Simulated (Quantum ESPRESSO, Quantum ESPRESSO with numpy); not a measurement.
# AlGaAs2 ([001] superlattice of 1 + 1 monolayers, cell built by hand): band edges, effective masses and transport, part 7 of 7

Aim: where do the bands of AlGaAs2 ([001] superlattice of 1 + 1 monolayers, cell built by hand) have their extrema, how heavy are electrons and holes, and what Seebeck coefficient follows?

Quantum ESPRESSO 7.5; DFT PBEsol, scalar-relativistic, plane waves, GBRV ultrasoft pseudopotentials.

So far. Step 6 (Bands along a path): On this path the gap is direct, 1.00 eV, with the valence top at Γ and the conduction bottom at Γ. Step 7 (Effective masses): The refined gap is 1.005 eV, within a few meV of the value on the ground-state mesh.

The structure was built from a prototype and need not be the compound's stable phase.

## (8) Boltzmann transport at constant relaxation time (continued)

Rigid bands, constant relaxation time; rows that the mesh does not resolve are left out; y agrees with x. Transport, by row, the first 40 of 43 rows:

| T (K) | doping (cm^-3, + holes) | mu - E_VBM (eV) | S x (uV/K) | S z (uV/K) | sigma/tau x (1/(Ω m s)) | sigma/tau z (1/(Ω m s)) | kappa_e/tau x (W/(m K s)) | kappa_e/tau z (W/(m K s)) | S² sigma/tau x (W/(m K² s)) | S² sigma/tau z (W/(m K² s)) | R_H, B along z (cm³/C) | Lorenz number (1e-8 V²/K²) | conductivity mass (m_e) | minority/majority carriers | mean S with tau ~ 1/DOS (uV/K) |
| --- | --- | --- | --- | --- | --- | --- | --- | --- | --- | --- | --- | --- | --- | --- | --- |
| 300 | -1.00e21 | 1.522 | -36.5 | -40.4 | 9.06e19 | 7.10e19 | 6.69e14 | 5.23e14 | 1.21e11 | 1.16e11 | -0.00451 | 2.46 | 0.335 | 1.00e-27 | -12.6 |
| 300 | -3.00e20 | 1.365 | -42.9 | -53.3 | 3.80e19 | 2.52e19 | 2.89e14 | 2.05e14 | 6.97e10 | 7.17e10 | -0.0167 | 2.58 | 0.251 | 1.40e-24 | 28.9 |
| 300 | -1.00e20 | 1.23 | -53.8 | -44.8 | 1.65e19 | 1.17e19 | 1.17e14 | 8.33e13 | 4.76e10 | 2.34e10 | -0.0528 | 2.37 | 0.19 | 7.90e-22 | -12 |
| 300 | 1.00e17 | 0.1526 | 754.6 | 738.9 | 5.33e15 | 5.02e15 | 3.45e10 | 3.49e10 | 3.03e9 | 2.74e9 | 40.7 | 2.21 | 0.539 | 1.50e-13 | 673.9 |
| 300 | 1.00e18 | 0.0928 | 556.4 | 540.9 | 5.33e16 | 5.01e16 | 3.45e11 | 3.49e11 | 1.65e10 | 1.47e10 | 4.08 | 2.21 | 0.539 | 1.50e-15 | 475.9 |
| 300 | 3.00e18 | 0.064 | 462.2 | 447.2 | 1.60e17 | 1.50e17 | 1.04e12 | 1.05e12 | 3.42e10 | 3.00e10 | 1.36 | 2.21 | 0.539 | 1.60e-16 | 382.2 |
| 300 | 1.00e19 | 0.0313 | 360.2 | 346.9 | 5.38e17 | 4.98e17 | 3.47e12 | 3.47e12 | 6.98e10 | 5.99e10 | 0.411 | 2.21 | 0.537 | 1.40e-17 | 281.7 |
| 300 | 3.00e19 | -0.0014 | 270.4 | 261.1 | 1.64e18 | 1.48e18 | 1.05e13 | 1.03e13 | 1.20e11 | 1.01e11 | 0.14 | 2.19 | 0.533 | 1.30e-18 | 196.6 |
| 300 | 1.00e20 | -0.0457 | 180.3 | 179.3 | 5.65e18 | 4.91e18 | 3.53e13 | 3.30e13 | 1.84e11 | 1.58e11 | 0.0452 | 2.13 | 0.521 | 7.00e-20 | 124.1 |
| 300 | 3.00e20 | -0.1048 | 106.5 | 111 | 1.77e19 | 1.55e19 | 1.09e14 | 9.89e13 | 2.01e11 | 1.91e11 | 0.0164 | 2.08 | 0.499 | 2.40e-21 | 79.8 |
| 300 | 1.00e21 | -0.2288 | 45.1 | 47.6 | 5.78e19 | 5.42e19 | 3.99e14 | 3.72e14 | 1.18e11 | 1.23e11 | 0.00483 | 2.3 | 0.498 | 5.80e-24 | 30.5 |
| 600 | -1.00e21 | 1.51 | -69.3 | -77.9 | 9.02e19 | 7.09e19 | 1.32e15 | 1.03e15 | 4.33e11 | 4.30e11 | -0.00453 | 2.43 | 0.336 | 2.50e-14 | -13.7 |
| 600 | -3.00e20 | 1.339 | -88.6 | -97.9 | 3.61e19 | 2.52e19 | 5.66e14 | 4.29e14 | 2.83e11 | 2.41e11 | -0.0172 | 2.67 | 0.261 | 2.30e-12 | 13.3 |
| 600 | -1.00e20 | 1.206 | -112 | -106.1 | 1.53e19 | 1.08e19 | 2.29e14 | 1.74e14 | 1.92e11 | 1.22e11 | -0.0544 | 2.54 | 0.204 | 9.00e-11 | -30.5 |
| 600 | -3.00e19 | 1.089 | -171.6 | -161.2 | 5.25e18 | 4.02e18 | 7.10e13 | 5.33e13 | 1.55e11 | 1.04e11 | -0.19 | 2.24 | 0.175 | 2.90e-9 | -96.8 |
| 600 | -1.00e19 | 1.011 | -249.3 | -239.1 | 1.85e18 | 1.45e18 | 2.36e13 | 1.77e13 | 1.15e11 | 8.31e10 | -0.58 | 2.1 | 0.164 | 3.90e-8 | -174.5 |
| 600 | -3.00e18 | 0.9405 | -346.3 | -336.4 | 5.66e17 | 4.50e17 | 7.05e12 | 5.27e12 | 6.79e10 | 5.10e10 | -1.95 | 2.04 | 0.16 | 5.10e-7 | -271 |
| 600 | -1.00e18 | 0.8812 | -438.9 | -429.2 | 1.90e17 | 1.52e17 | 2.35e12 | 1.76e12 | 3.66e10 | 2.79e10 | -5.87 | 2.02 | 0.159 | 4.80e-6 | -363.4 |
| 600 | -1.00e17 | 0.761 | -636 | -626.4 | 1.91e16 | 1.52e16 | 2.42e11 | 1.82e11 | 7.71e9 | 5.98e9 | -58.7 | 2.08 | 0.159 | 4.90e-4 | -560.7 |
| 600 | 1.00e17 | 0.3669 | 844.6 | 846.3 | 5.70e15 | 5.12e15 | 8.83e10 | 8.02e10 | 4.07e9 | 3.67e9 | 46 | 2.59 | 0.512 | 4.90e-4 | 754.5 |
| 600 | 1.00e18 | 0.2478 | 649.7 | 651.1 | 5.69e16 | 5.12e16 | 6.27e11 | 5.99e11 | 2.40e10 | 2.17e10 | 4.65 | 1.87 | 0.512 | 4.90e-6 | 590 |
| 600 | 3.00e18 | 0.1907 | 555.2 | 556.6 | 1.71e17 | 1.54e17 | 1.87e12 | 1.79e12 | 5.27e10 | 4.75e10 | 1.55 | 1.86 | 0.512 | 5.40e-7 | 496 |
| 600 | 1.00e19 | 0.1276 | 451.8 | 453.4 | 5.70e17 | 5.12e17 | 6.25e12 | 5.97e12 | 1.16e11 | 1.05e11 | 0.466 | 1.86 | 0.512 | 4.80e-8 | 393.5 |
| 600 | 3.00e19 | 0.0682 | 358.1 | 360.3 | 1.72e18 | 1.54e18 | 1.88e13 | 1.79e13 | 2.20e11 | 2.00e11 | 0.156 | 1.86 | 0.511 | 5.10e-9 | 302.1 |
| 600 | 1.00e20 | -0.0027 | 257.4 | 261.1 | 5.76e18 | 5.15e18 | 6.35e13 | 5.95e13 | 3.82e11 | 3.51e11 | 0.0474 | 1.86 | 0.507 | 3.90e-10 | 208.6 |
| 600 | 3.00e20 | -0.0827 | 169.9 | 174.9 | 1.74e19 | 1.57e19 | 1.98e14 | 1.83e14 | 5.03e11 | 4.82e11 | 0.0161 | 1.9 | 0.501 | 2.70e-11 | 133.5 |
| 600 | 1.00e21 | -0.2199 | 88.6 | 91.7 | 5.66e19 | 5.31e19 | 7.27e14 | 6.82e14 | 4.44e11 | 4.47e11 | 0.00482 | 2.14 | 0.508 | 5.80e-13 | 60.7 |
| 900 | -1.00e21 | 1.49 | -99.9 | -110.3 | 8.87e19 | 7.03e19 | 1.93e15 | 1.52e15 | 8.85e11 | 8.56e11 | -0.00457 | 2.42 | 0.341 | 1.10e-9 | -13.3 |
| 900 | -3.00e20 | 1.304 | -132.9 | -143.7 | 3.39e19 | 2.46e19 | 8.01e14 | 6.31e14 | 5.99e11 | 5.08e11 | -0.0175 | 2.68 | 0.274 | 4.00e-8 | -10.7 |
| 900 | -1.00e20 | 1.163 | -173.1 | -173.7 | 1.37e19 | 9.92e18 | 3.22e14 | 2.58e14 | 4.10e11 | 2.99e11 | -0.0558 | 2.69 | 0.227 | 7.40e-7 | -63 |
| 900 | -3.00e19 | 1.035 | -244.8 | -239.4 | 4.60e18 | 3.43e18 | 1.03e14 | 8.24e13 | 2.75e11 | 1.97e11 | -0.192 | 2.54 | 0.201 | 1.30e-5 | -143.4 |
| 900 | -1.00e19 | 0.9374 | -327.9 | -320.9 | 1.60e18 | 1.21e18 | 3.50e13 | 2.79e13 | 1.72e11 | 1.25e11 | -0.583 | 2.47 | 0.192 | 1.30e-4 | -229.1 |
| 900 | -3.00e18 | 0.8392 | -426.3 | -418.8 | 4.87e17 | 3.71e17 | 1.11e13 | 8.91e12 | 8.85e10 | 6.51e10 | -1.95 | 2.57 | 0.189 | 0.0016 | -329.1 |
| 900 | -1.00e18 | 0.7536 | -511.6 | -502.6 | 1.66e17 | 1.27e17 | 5.41e12 | 4.51e12 | 4.34e10 | 3.21e10 | -5.72 | 3.71 | 0.187 | 0.014 | -420.9 |
| 900 | -1.00e17 | 0.6195 | -453 | -411.1 | 3.42e16 | 2.68e16 | 9.74e12 | 8.57e12 | 7.02e9 | 4.54e9 | -23.1 | 32.7 | - | 0.45 | -545.2 |
| 900 | 1.00e17 | 0.5573 | -44.2 | 31.2 | 2.36e16 | 1.96e16 | 1.35e13 | 1.14e13 | 46200000 | 19100000 | -17.8 | 63.9 | - | 0.45 | -525.4 |
| 900 | 1.00e18 | 0.4237 | 635.4 | 649.7 | 6.01e16 | 5.45e16 | 6.12e12 | 4.86e12 | 2.43e10 | 2.30e10 | 3.69 | 10.9 | 0.491 | 0.014 | 256.9 |
| 900 | 3.00e18 | 0.3393 | 597.1 | 602.7 | 1.72e17 | 1.57e17 | 4.55e12 | 3.98e12 | 6.13e10 | 5.69e10 | 1.54 | 2.91 | 0.508 | 0.0016 | 495.1 |
| 900 | 1.00e19 | 0.2454 | 500.3 | 504.9 | 5.70e17 | 5.20e17 | 9.67e12 | 9.07e12 | 1.43e11 | 1.32e11 | 0.474 | 1.9 | 0.51 | 1.50e-4 | 445 |
| 900 | 3.00e19 | 0.1582 | 406.7 | 411.3 | 1.71e18 | 1.56e18 | 2.76e13 | 2.61e13 | 2.83e11 | 2.64e11 | 0.159 | 1.82 | 0.51 | 1.60e-5 | 356.6 |

Mean of the diagonal. Seebeck coefficient against p-type doping:

| p-type doping (cm^-3) | 300 K (μV/K) | 600 K (μV/K) | 900 K (μV/K) |
| --- | --- | --- | --- |
| 1.0e17 | 749 | 845 | -19.1 |
| 1.0e18 | 551 | 650 | 640 |
| 3.0e18 | 457 | 556 | 599 |
| 1.0e19 | 356 | 452 | 502 |
| 3.0e19 | 267 | 359 | 408 |
| 1.0e20 | 180 | 259 | 306 |
| 3.0e20 | 108 | 172 | 216 |
| 1.0e21 | 45.9 | 89.6 | 127 |

The density of states by energy, zero at the valence-band maximum; read off at these points:

| energy (eV) | density of states (states/eV/cell) |
| --- | --- |
| -1.50 | 2.72 |
| -1.40 | 2.75 |
| -1.30 | 2.83 |
| -1.28 | 2.95 |
| -1.20 | 2.77 |
| -1.10 | 2.82 |
| -1.00 | 2.66 |
| -0.90 | 2.18 |
| -0.80 | 1.73 |
| -0.70 | 1.43 |
| -0.60 | 1.28 |
| -0.50 | 1.13 |
| -0.40 | 0.959 |
| -0.30 | 0.732 |
| -0.20 | 0.598 |
| -0.10 | 0.368 |
| 0.00 | 0.029 |
| 0.10 | 0 |
| 0.20 | 0 |
| 0.30 | 0 |
| 0.40 | 0 |
| 0.50 | 0 |
| 0.60 | 0 |
| 0.70 | 0 |
| 0.80 | 0 |
| 0.90 | 0 |
| 1.00 | 0 |
| 1.10 | 0.035 |
| 1.20 | 0.0430 |
| 1.30 | 0.095 |
| 1.40 | 0.378 |
| 1.50 | 0.466 |
| 1.60 | 0.691 |
| 1.70 | 0.905 |
| 1.80 | 1.10 |
| 1.90 | 1.32 |
| 2.00 | 1.51 |
| 2.10 | 1.72 |
| 2.20 | 1.84 |
| 2.30 | 2.44 |
| 2.40 | 2.46 |
| 2.50 | 2.74 |

The hot, lightly doped rows show conduction by both carriers. Its onset is set by the gap, which a semilocal level does not get right.

Settings: bands on 14×14×10 points, 1379 star functions (5 a point), sums on 81×81×60; no shift of the gap.

The thermal density-of-states mass of electrons, 0.25 mₑ, differs from 0.079 mₑ from the curvature and the valley count: further valleys within a few kT add their states.

## (9) What came out

| Property | Result |
| --- | --- |
| gap | 1.005 eV, direct |
| valence-band maximum | Γ |
| conduction-band minimum | Γ |
| electron masses (mₑ) | 0.068, 0.068, 0.106 |
| hole masses along [100], from the top branch down (mₑ) | 3.23, 0.0574, 0.455 |
| hole masses along [001], from the top branch down (mₑ) | 0.403, 0.403, 0.0728 |
| Seebeck coefficient at 300 K, p-type 1e19 cm⁻³ (x, y, z) | 360, 360, 347 µV/K |

What this shows: AlGaAs2 ([001] superlattice of 1 + 1 monolayers, cell built by hand) has a direct gap of 1.01 eV at this level, from Γ to Γ, with conductivity masses of 0.077 mₑ (from the curvature) for electrons and 0.54 mₑ (thermal average) for holes. The conduction valley is anisotropic: its heaviest mass is 1.6 times its lightest. It turns non-parabolic quickly (1.5 per eV), so the mass rises with filling. A second conduction valley lies only 0.007 eV higher, about kT at 300 K or less and within the error of the functional, so it shares the electrons and the place of the minimum is not settled. The valence top is 2-fold degenerate, so holes have several branches whose masses depend on direction. At 1e20 cm⁻³ and 300 K the power factor over τ is larger for holes, by a factor of 4.4; equal relaxation times are assumed, which favours heavy bands. At low doping and high temperature, carriers excited across this gap cut the Seebeck coefficient and raise the Lorenz number. Between 1e17 and 1e18 cm⁻³ the Seebeck coefficient of holes falls by 198 µV/K, the (k/e) ln 10 = 198 µV/K a decade of a non-degenerate gas. At 300 K and 1e18 cm⁻³ the holes give a Lorenz number of 2.21e-8 V²/K², against 1.86e-8 for one parabolic band: non-parabolic or further bands raise it, and so does an edge that the interpolation resolves poorly, so the value is rough. Semilocal functionals usually give gaps that are too small, and light masses that are too light along with them. Spin–orbit coupling is left out, which can shift and split bands of the heavier elements. The cell was built by hand with ideal stacking and relaxed free-standing, without a substrate.

Wall times in the study that this comes from, which may hold more runs than are used here (Quantum ESPRESSO's pw.x, PBEsol, AlGaAs2, 4 atoms, cutoff 45 Ry), all on 4 MPI ranks of Arm Neoverse N1, shared host:

| run | k-mesh | dense mesh | runs | wall time |
| --- | --- | --- | --- | --- |
| SCF | 4×4×4 | – | 1 | 14 s |
| cell relaxation | 6×6×4 | – | 1 | 2.6 min |
| SCF | 6×6×4 | – | 1 | 27 s |
| states at fixed density | 14×14×10 | 14×14×10 | 1 | 2.8 min |
| bands at fixed density | – | – | 2 | 47 s to 2.1 min each |

Each time is that of one step. Some steps read the files of earlier runs, which need not all be listed here.

[Hosts, paths, dates, database ids (printed as entryN), source tags and the programs' standing remarks are cut or masked in the printed files.]
